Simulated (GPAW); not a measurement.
# Calculated records

### Geometry or basis: what sets the conductance of a Pd chain with two C atoms in line

The cell holds 18 atoms: 16 Pd and 2 C. Cell: a = 9.000 Å, b = 9.000 Å, c = 42.497 Å, α = 90.0°, β = 90.0°, γ = 90.0°. Regions: left lead, 8 atoms (8 Pd); channel, 2 atoms (2 C); right lead, 8 atoms (8 Pd). Vacuum lies along a and b. The structure is stacked along c, and the current runs across the ab planes.

| Property | Result |
| --- | --- |
| method | GPAW LCAO, PAW setups; Landauer transmission from Green's functions with principal layers (ASE), zero bias (and 2 further levels or steps) |
| program | GPAW 26.7.0 |
| settings of one run | DZP basis, PBE, grid spacing 0.2 Å, smearing width 0.1 eV, energies (-2, 2, 0.025) eV, broadening 0.0001 eV, 1×1×2 SCF mesh, 9 k-points along the leads, period 12.5 Å, temperature 300 K, bias (0.1, 0.2, 0.5, 1, 1.5, 2) V |
| cost | 7 runs, 60 min in all on 1 thread of Intel Xeon Platinum 8375C at 2.90GHz (Ice Lake), shared host (the runs of this entry) |
| notes | The leads kept an estimated spacing and the cell its length, so the junction may be under some tension or compression. The geometry comes from the orbital basis, which tends to overbind, and kept the symmetry of the start, so a structure of lower symmetry may lie lower. The run had no spin polarisation, so a magnetic state, which chains and small molecules with open shells often have, wasn’t tested. The currents use the zero-bias T(E) throughout, which holds only while the bias is small against the distance to the nearest feature. |
| conductance | 2.74 G₀ |
| transmission at the Fermi level, mean of the spins | 2.79 |

In the dzp basis the junction conducts 2.74 G₀ at 300 K, with T = 2.79 a spin at the Fermi level; the sz basis reaches that conductance within 10 %. Relaxation moved atoms by up to 0.027 Å and took the conductance from 2.79 to 2.74 G₀, as a ratio about as much as the step from dzp to the minimal basis.

[Hosts, paths, dates, database ids (printed as entryN), source tags and the programs' standing remarks are cut or masked in the printed files.]
